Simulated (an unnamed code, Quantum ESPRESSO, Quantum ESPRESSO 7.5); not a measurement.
## Band edges of honeycomb ZnS, 1 layer under strain

Wanted: deformation of the bands of honeycomb ZnS, 1 layer, driven from Python.

Calculated with Quantum ESPRESSO 7.5; plane-wave DFT, PBE, GBRV ultrasoft pseudopotentials (geometry by the unnamed code with PAW datasets; geometry under PBE).

### Step 1. Set-up

The cell holds 2 atoms: 1 S and 1 Zn. Cell: a = 3.890 Å, b = 3.890 Å, c = 15.000 Å, α = 90.0°, β = 90.0°, γ = 120.0°. It derives from ZnS. Vacuum lies along c.

As a file:

```cif
data_structure
_symmetry_space_group_name_H-M 'P 1'
_symmetry_Int_Tables_number 1
_cell_length_a 3.8900
_cell_length_b 3.8900
_cell_length_c 15.0000
_cell_angle_alpha 90.000
_cell_angle_beta 90.000
_cell_angle_gamma 120.000
_cell_volume 196.57
loop_
_atom_site_label
_atom_site_type_symbol
_atom_site_fract_x
_atom_site_fract_y
_atom_site_fract_z
_atom_site_occupancy
S1 S 0.66667 0.33333 0.50000 1
Zn2 Zn 0.33333 0.66667 0.50000 1
```

This sheet is a model structure: its symmetry is held, and its stability is not tested here.

### Step 2. Relaxation with the unnamed code

A relaxation in the unnamed code fixes the structure of this slab for the runs on it.

Contents of input.yaml:

```yaml
crystal:
  lattice:
    - [3.89, 0.0, 0.0]
    - [-1.945, 3.3688388207, 0.0]
    - [0.0, 0.0, 15.0]
  atoms:
    - { symbol: S, position: [0.6666666667, 0.3333333333, 0.5] }
    - { symbol: Zn, position: [0.3333333333, 0.6666666667, 0.5] }
kpoints:
  mp_grid: { grid: [12, 12, 1] }
hamiltonian:
  xc: pbe
scf:
  occupations: { method: fermi_dirac, width: 0.05 }
  convergence: { dr2_threshold: 1.0e-08 }
efield:
  axis: 3
  dipole_correction: true
  ramp_position: 0.97
  ramp_width: 0.04
relax:
  f_tol: 0.01
  cell: { fix: [c, alpha, beta] }
output:
  write_potential: true
  write_density: true
  volumetric_format: npy
```

The run is started by

```
$ dft run input.yaml --threads 2 --pin off --max-ram 4096MiB --backend cpu --events-out ev --progress --plain --runs-dir out
```

Numbers of over 12 decimals in the logs are rounded to 6 here.

Output:

```text
Warning: relax.cell: scf.convergence.dr2_threshold = 1e-8 eV is looser than the 2e-10 eV advised for a relaxation that steers and ends on the stress (1e-10 eV for each atom of the cell: 2). What an SCF threshold leaves in a stress goes as its square root, and in the free energy as the threshold itself, and one threshold admits the most on a small cell: [figures from the program's tests cut] Set scf.convergence.dr2_threshold to 2e-10 eV or tighter. The threshold is an SCF's pass mark: one that does not reach it within its budget of iterations ends unconverged, or closes short of it on a stop that the run arms, and scf.convergence.dr2_threshold's page says what that costs each kind of run
Engine: dft, aarch64-unknown-linux-gnu
Pseudopotentials: kind: paw
Pseudopotential: S, paw, valence charge 6, recommended cutoff 420 eV (normal), S.paw
Pseudopotential: Zn, paw, valence charge 12, recommended cutoff 420 eV (normal), Zn.paw
Functional definition: PBE
  parameter kappa = 0.804
  parameter beta = 0.066725
  exchange = pbe_x(kappa = kappa, mu = beta*pi^2/3)
  correlation = pbe_c(beta = beta)
Crystal: 2 atoms, lattice volume = 196.572 Å³
Basis set: ecut = 420 eV, 3879 PW (Γ), exchange–correlation on 54×54×216 points (8 copies of the dense FFT grid, shifted against one another)
Bands: 13, of which v1, the nominal top of the filled ones, is band 9 counted from 1 (8 counted from 0)
Symmetry: 6 space group operations
k-points: 19 of 144 (time reversal used)
Non-local potential: S, projectors of the file, l = 0: 2, l = 1: 2, l = 2: 2
Non-local potential: Zn, projectors of the file, l = 0: 2, l = 1: 2, l = 2: 3, l = 3: 1
PAW form: soft (Blöchl's): semilocal exchange-correlation on the pseudo side does not see the compensation charge
PAW one-centre angular grid: S, 110 points (default); XC on 64 Gauss nodes
PAW one-centre angular grid: Zn, 590 points (default); XC on 64 Gauss nodes
Initial density: superposition of atomic densities (neutral atoms: chi_scale 0, normalization atom), corrected by the library's trained network
Initial wavefunctions: pseudopotential atomic-orbital guess
Functional: x = pbe(κ = 0.804, μ = 0.219515), c = pbe(β = 0.066725)
SCF iter   1: F=—  HF=-4222.278628 eV  |F-HF|=—  |Δ(HF+E_count)|=         —  Δρ=1.00e-3  dr2=2.24e-3  ethr=1.77e-3  p=-0.000 e·Å  D=-5.64e-5 V/Å  ΔV_dip=0.00 eV  dr2_dipole=4.20e-9  V_vac-E_F(+/−)=4.81/4.81 eV  ⟨swp⟩=6.5  Hψ=1698  notcnv=0
efield: sawtooth ramp at fractional position 0.9700 (set: `efield.ramp_position`, or a place that a band, a saddle search or an elastic batch's reference lends), width 0.0400; the density the first Hamiltonian is built on has a dipole p = -0.000 e·Å; the dipole correction subtracts the counter field D = -5.64e-5 V/Å, which shifts the + side's vacuum level by +0.00 eV against the − side's; the planar-averaged density in the ramp window peaks in size at 2.0e-5 e/Å³
preconditioner: auto → none  [insulator: Δε(μ)=2.526 eV  Ē_g=11.173 eV  σ=0.050 eV  W_gap=1.00  n_scr=8 (ndim 8)  ℏωp=11.2 eV  f_vac=0.722  D(μ)=0.00/eV (n_scr^D=0)  ε∞_Penn≈2.0]
SCF iter   2: F=—  HF=-4222.280633 eV  |F-HF|=—  |Δ(HF+E_count)|=   2.01e-3  Δρ=4.46e-4  dr2=2.88e-4  ethr=1.25e-5  p=-0.000 e·Å  D=-1.25e-5 V/Å  ΔV_dip=0.00 eV  dr2_dipole=1.31e-10  V_vac-E_F(+/−)=4.79/4.79 eV  ⟨swp⟩=2.2  Hψ=640  notcnv=0
SCF iter   3: F=—  HF=-4222.281253 eV  |F-HF|=—  |Δ(HF+E_count)|=   6.19e-4  Δρ=2.87e-4  dr2=1.12e-4  ethr=1.60e-6  p=-0.000 e·Å  D=-2.02e-5 V/Å  ΔV_dip=0.00 eV  dr2_dipole=9.35e-10  V_vac-E_F(+/−)=4.78/4.78 eV  ⟨swp⟩=2.0  Hψ=471  notcnv=0
SCF iter   4: F=—  HF=-4222.281409 eV  |F-HF|=—  |Δ(HF+E_count)|=   1.56e-4  Δρ=6.55e-5  dr2=7.30e-6  ethr=6.23e-7  p=-0.000 e·Å  D=-2.24e-6 V/Å  ΔV_dip=0.00 eV  dr2_dipole=1.65e-11  V_vac-E_F(+/−)=4.76/4.76 eV  ⟨swp⟩=2.0  Hψ=465  notcnv=0
SCF iter   5: F=—  HF=-4222.281467 eV  |F-HF|=—  |Δ(HF+E_count)|=   5.78e-5  Δρ=1.39e-5  dr2=6.20e-7  ethr=4.05e-8  p=-0.000 e·Å  D=-5.36e-6 V/Å  ΔV_dip=0.00 eV  dr2_dipole=8.90e-11  V_vac-E_F(+/−)=4.75/4.75 eV  ⟨swp⟩=2.0  Hψ=477  notcnv=0
SCF iter   6: F=—  HF=-4222.281468 eV  |F-HF|=—  |Δ(HF+E_count)|=   1.06e-6  Δρ=3.93e-6  dr2=1.72e-8  ethr=3.44e-9  p=0.000 e·Å  D=8.03e-7 V/Å  ΔV_dip=-0.00 eV  dr2_dipole=4.34e-11  V_vac-E_F(+/−)=4.75/4.75 eV  ⟨swp⟩=2.0  Hψ=402  notcnv=0
SCF iter   7: F=-4222.281468 eV  HF=-4222.281468 eV  |F-HF|=1.70e-9  |Δ(HF+E_count)|=   3.02e-8  Δρ=7.53e-7  dr2=1.97e-9  ethr=5.56e-11  p=-0.000 e·Å  D=-7.53e-6 V/Å  ΔV_dip=0.00 eV  dr2_dipole=2.45e-10  V_vac-E_F(+/−)=4.75/4.75 eV  ⟨swp⟩=8.2  Hψ=1488  notcnv=0
SCF 1 converged in 7 iterations: F = -4222.281468 eV  dr2 = 1.97e-9
  greatest PAW one-centre occupation: 0.986 electrons in one spin orbital (limit 2), on the Zn atom at site 1 (counted from 0), in its partial waves of l = 2
relax step   1: F+E_penalty+E_count = -4222.28146760 eV  Δ(F+E_penalty+E_count) = +0.000e0 eV  max|allowed force component| = 1.781e-5 eV/Å  Δτ_max = 0.0000 Å  P = -0.039 GPa  Ω = 196.572 Å³  fix = [c, alpha, beta]  reactions: c -0.000 GPa  (7 SCF iters, accepted)
Crystal: 2 atoms, lattice volume = 196.386 Å³
Initial density: handed on by an earlier stage of this run
Initial wavefunctions: those handed on with the density
iter 1 solved again at ethr=1.07e-8 eV; its pass at ethr=3.10e-3 eV (dr2=1.93e-6 eV) is discarded
SCF iter   1: F=—  HF=-4222.281541 eV  |F-HF|=—  |Δ(HF+E_count)|=         —  Δρ=4.03e-5  dr2=3.06e-6  ethr=1.07e-8  p=-0.000 e·Å  D=-7.53e-6 V/Å  ΔV_dip=0.00 eV  dr2_dipole=3.12e-10  V_vac-E_F(+/−)=4.75/4.75 eV  ⟨swp⟩=3.7  Hψ=1856  notcnv=0
efield: sawtooth ramp at fractional position 0.9700 (set: `efield.ramp_position`, or a place that a band, a saddle search or an elastic batch's reference lends), width 0.0400; the density the first Hamiltonian is built on has a dipole p = -0.000 e·Å; the dipole correction subtracts the counter field D = -7.53e-6 V/Å, which shifts the + side's vacuum level by +0.00 eV against the − side's; the planar-averaged density in the ramp window peaks in size at 4.0e-6 e/Å³
preconditioner: auto → none  [insulator: Δε(μ)=2.545 eV  Ē_g=11.211 eV  σ=0.050 eV  W_gap=1.00  n_scr=8 (ndim 8)  ℏωp=11.2 eV  f_vac=0.719  D(μ)=0.00/eV (n_scr^D=0)  ε∞_Penn≈2.0]
SCF iter   2: F=—  HF=-4222.281535 eV  |F-HF|=—  |Δ(HF+E_count)|=   6.68e-6  Δρ=1.27e-5  dr2=3.64e-7  ethr=1.07e-8  p=0.000 e·Å  D=4.46e-6 V/Å  ΔV_dip=-0.00 eV  dr2_dipole=2.04e-10  V_vac-E_F(+/−)=4.75/4.75 eV  ⟨swp⟩=2.0  Hψ=418  notcnv=0
SCF iter   3: F=—  HF=-4222.281535 eV  |F-HF|=—  |Δ(HF+E_count)|=   1.59e-7  Δρ=1.07e-5  dr2=1.20e-7  ethr=2.02e-9  p=-0.000 e·Å  D=-3.53e-6 V/Å  ΔV_dip=0.00 eV  dr2_dipole=5.39e-11  V_vac-E_F(+/−)=4.75/4.75 eV  ⟨swp⟩=2.0  Hψ=402  notcnv=0
SCF iter   4: F=—  HF=-4222.281534 eV  |F-HF|=—  |Δ(HF+E_count)|=   2.49e-8  Δρ=3.06e-6  dr2=2.47e-8  ethr=6.68e-10  p=0.000 e·Å  D=1.29e-7 V/Å  ΔV_dip=-0.00 eV  dr2_dipole=6.06e-12  V_vac-E_F(+/−)=4.75/4.75 eV  ⟨swp⟩=2.0  Hψ=342  notcnv=0
SCF iter   5: F=-4222.281534 eV  HF=-4222.281534 eV  |F-HF|=4.09e-10  |Δ(HF+E_count)|=   7.15e-9  Δρ=7.39e-7  dr2=1.15e-9  ethr=5.56e-11  p=-0.000 e·Å  D=-1.30e-6 V/Å  ΔV_dip=0.00 eV  dr2_dipole=1.73e-12  V_vac-E_F(+/−)=4.75/4.75 eV  ⟨swp⟩=8.0  Hψ=1488  notcnv=0
SCF 2 converged in 5 iterations: F = -4222.281534 eV  dr2 = 1.15e-9
relax step   2: F+E_penalty+E_count = -4222.28153447 eV  Δ(F+E_penalty+E_count) = -6.688e-5 eV  max|allowed force component| = 6.133e-7 eV/Å  Δτ_max = 0.0000 Å  P = -0.020 GPa  Ω = 196.386 Å³  energy of the carried Pulay correction = +1.502e-5 eV  fix = [c, alpha, beta]  reactions: c -0.000 GPa  (5 SCF iters, accepted)
Initial wavefunctions: pseudopotential atomic-orbital guess (no wavefunctions were taken with the density)
iter 1 solved again at ethr=8.43e-7 eV; its pass at ethr=3.10e-3 eV (dr2=1.52e-4 eV) is discarded
SCF iter   1: F=—  HF=-4222.281506 eV  |F-HF|=—  |Δ(HF+E_count)|=         —  Δρ=1.26e-6  dr2=3.09e-9  ethr=8.43e-7  p=-0.000 e·Å  D=-1.30e-6 V/Å  ΔV_dip=0.00 eV  dr2_dipole=1.57e-12  V_vac-E_F(+/−)=4.75/4.75 eV  ⟨swp⟩=3.0  Hψ=2341  notcnv=0
efield: sawtooth ramp at fractional position 0.9700 (set: `efield.ramp_position`, or a place that a band, a saddle search or an elastic batch's reference lends), width 0.0400; the density the first Hamiltonian is built on has a dipole p = -0.000 e·Å; the dipole correction subtracts the counter field D = -1.30e-6 V/Å, which shifts the + side's vacuum level by +0.00 eV against the − side's; the planar-averaged density in the ramp window peaks in size at 4.0e-6 e/Å³
eigensolver tolerance schedule: the retry pair's looser diagonalisation over-reported the residual by 49183.22 of it (diagonalisation noise at an unbounded share of the residual, at the tolerance the schedule requests for it); recorded, not acted on — ethr = c·dr2/N_el stays at c = 1.0e-1
SCF iter   2: F=—  HF=-4222.281519 eV  |F-HF|=—  |Δ(HF+E_count)|=   1.29e-5  Δρ=1.60e-6  dr2=2.70e-9  ethr=1.71e-11  p=-0.000 e·Å  D=-4.48e-7 V/Å  ΔV_dip=0.00 eV  dr2_dipole=7.72e-13  V_vac-E_F(+/−)=4.75/4.75 eV  ⟨swp⟩=12.8  Hψ=2108  notcnv=0
SCF iter   3: F=-4222.281519 eV  HF=-4222.281519 eV  |F-HF|=8.82e-11  |Δ(HF+E_count)|=  5.95e-10  Δρ=3.78e-7  dr2=1.68e-10  ethr=1.50e-11  p=-0.000 e·Å  D=-9.45e-7 V/Å  ΔV_dip=0.00 eV  dr2_dipole=1.66e-13  V_vac-E_F(+/−)=4.75/4.75 eV  ⟨swp⟩=5.6  Hψ=1503  notcnv=0
SCF 3 converged in 3 iterations: F = -4222.281519 eV  dr2 = 1.68e-10
relax step   3: F+E_penalty+E_count = -4222.28151928 eV  Δ(F+E_penalty+E_count) = +1.519e-5 eV  max|allowed force component| = 1.607e-6 eV/Å  Δτ_max = 0.0000 Å  P = -0.020 GPa  Ω = 196.386 Å³  fix = [c, alpha, beta]  reactions: c -0.000 GPa  stress off target by 3.06e-2 GPa on what of the cell is left free  SCF on the basis re-selected at this cell (its energy is not comparable with the rows above)  (3 SCF iters)
basis re-selected at this cell: Δ(F+E_penalty+E_count) = +1.519e-5 eV, ΔP = -0.000 GPa vs the last step (what re-selecting the basis moved, of the pressure what is left beyond the Pulay correction that the steps carried, after the strain that the cell walked since its last selection, with what the two solves' SCF thresholds leave and, on support functions, any second-order correction that the steps lacked; it is no m [...]
SCF converged after 3 iterations
Free energy (F): -4222.281519 eV
Harris-Foulkes:  -4222.281519 eV  (|F-HF|=8.82e-11)
Internal energy: -4222.281519 eV  (E = F + TS)
E sigma→0 (E₀):  -4222.281519 eV
Fermi energy:    -2.466858 eV
Dipole field:    D = -0.000000 V/Å  (p = -0.000000 e·Å, saw-weighted, corrected)
Work function:   Φ+ = 4.7486 eV   Φ− = 4.7486 eV
Levels:          The Fermi level and band energies are counted from a zero that moves with the ramp; work functions are not
--- Per-component energies (eV) ---
  E_band       = -159.176228
  E_kinetic    = 237.220583
  E_local      = -6347.562921  (includes V_loc(G=0)·N_el)
  E_nonlocal   = 642.031930
  E_hartree    = 2924.429064
  E_xc         = -233.642907
  E_vxc        = -138.404592  (∫ρ·V_xc dr)
  E_paw        = -2427.918700  (= ΣΔE_a)
  E_vpaw       = -401.318836  (= ΣTr[D̂ρ^β])
  E_aug_tail   = -0.000362  (compensation charges beyond the density's cutoff)
  E_efield     = 0.000000  (sawtooth field / dipole correction)
  E_vefield    = 0.000001  (∫n·V_field dr)
  E_ewald      = 983.161796
  E_smearing   = -0.000000  (= −TS)
  E_closure    = 0.000000  (closes the sum)
  Σ components = -4222.281519   (vs F -4222.281519, Δ=0.00e0)
--- Forces (eV/Å), atoms counted from 1 ---
  atom   1  S      0.00000000     0.00000000     0.00000148
  atom   2  Zn    -0.00000000    -0.00000000    -0.00000173
  max |Σ_I F_I| component: 2.52e-7 eV/Å
--- Stress (GPa, compression-positive) ---
       -0.030617       0.000000       0.000000
        0.000000      -0.030617      -0.000000
        0.000000      -0.000000      -0.000012
  P = ⅓ Tr σ = -0.0204 GPa (-0.204 kbar)
--- Band table (eV; the first three rows and the last of 19) ---
  k-point 0: bands = [... 5 lower, -9.2851, -5.3331, -3.7738, -3.7738, -1.2290, 1.7130, 1.9202, 2.9287]
  k-point 1: bands = [... 5 lower, -9.2817, -5.2629, -4.2601, -3.8950, -0.7943, 1.8166, 1.9582, 3.0024]
  k-point 2: bands = [... 5 lower, -9.2725, -5.2072, -5.0630, -4.2038, -0.0697, 2.0162, 2.0658, 3.0239]
  k-point 18: bands = [... 5 lower, -9.0085, -7.7231, -6.7540, -3.8554, 1.1258, 2.7201, 3.8894, 4.9014]
--- Relaxed structure (2 steps of the walk, 2 accepted, 1 SCFs on fresh bases) ---
  F+E_penalty+E_count = -4222.28151928 eV   max|allowed force component| = 1.607e-6 eV/Å   (the final SCF, on the basis selected at the relaxed cell)
  cell:  # Å, volume = 196.3857 Å³
    - [3.888159, 0, 0]
    - [-1.944079, 3.367244, 0]
    - [0, 0, 15.0]
  atoms:
    - { symbol: S, position: [0.666667, 0.333333, 0.500000] }
    - { symbol: Zn, position: [0.333333, 0.666667, 0.500000] }
```

It took 6.5 s on 2 threads of Arm Neoverse V2, shared host; peak memory 0.4 GiB.

Little changed from the start: no atom moved by 0.005 Å and no cell edge by 0.1 %.

Numbers from this step:

* free energy: -4222.2815 eV
* Fermi energy: -2.467 eV
* gap by band count: 2.545 eV
* symmetry operations: 6
* dipole along the normal: -4.25e-7 e·Å
* vacuum level at the upper face over a Fermi level inside the gap: 4.749 eV
* vacuum level at the lower face over a Fermi level inside the gap: 4.749 eV

(Continued in part 2 of 2.)

[Logs are printed without paths, hosts, clocks, repeated set-up lines and the standing remarks that a program may print on its own settings, such as how far it seeks lower states.]

[Hosts, paths, dates, database ids (printed as entryN), source tags and the programs' standing remarks are cut or masked in the printed files.]

[Maps of the electrostatic potential energy from the unnamed code leave out the sawtooth potential of an applied field or a dipole correction, so their vacuum need not be flat; planar profiles and work functions include it.]
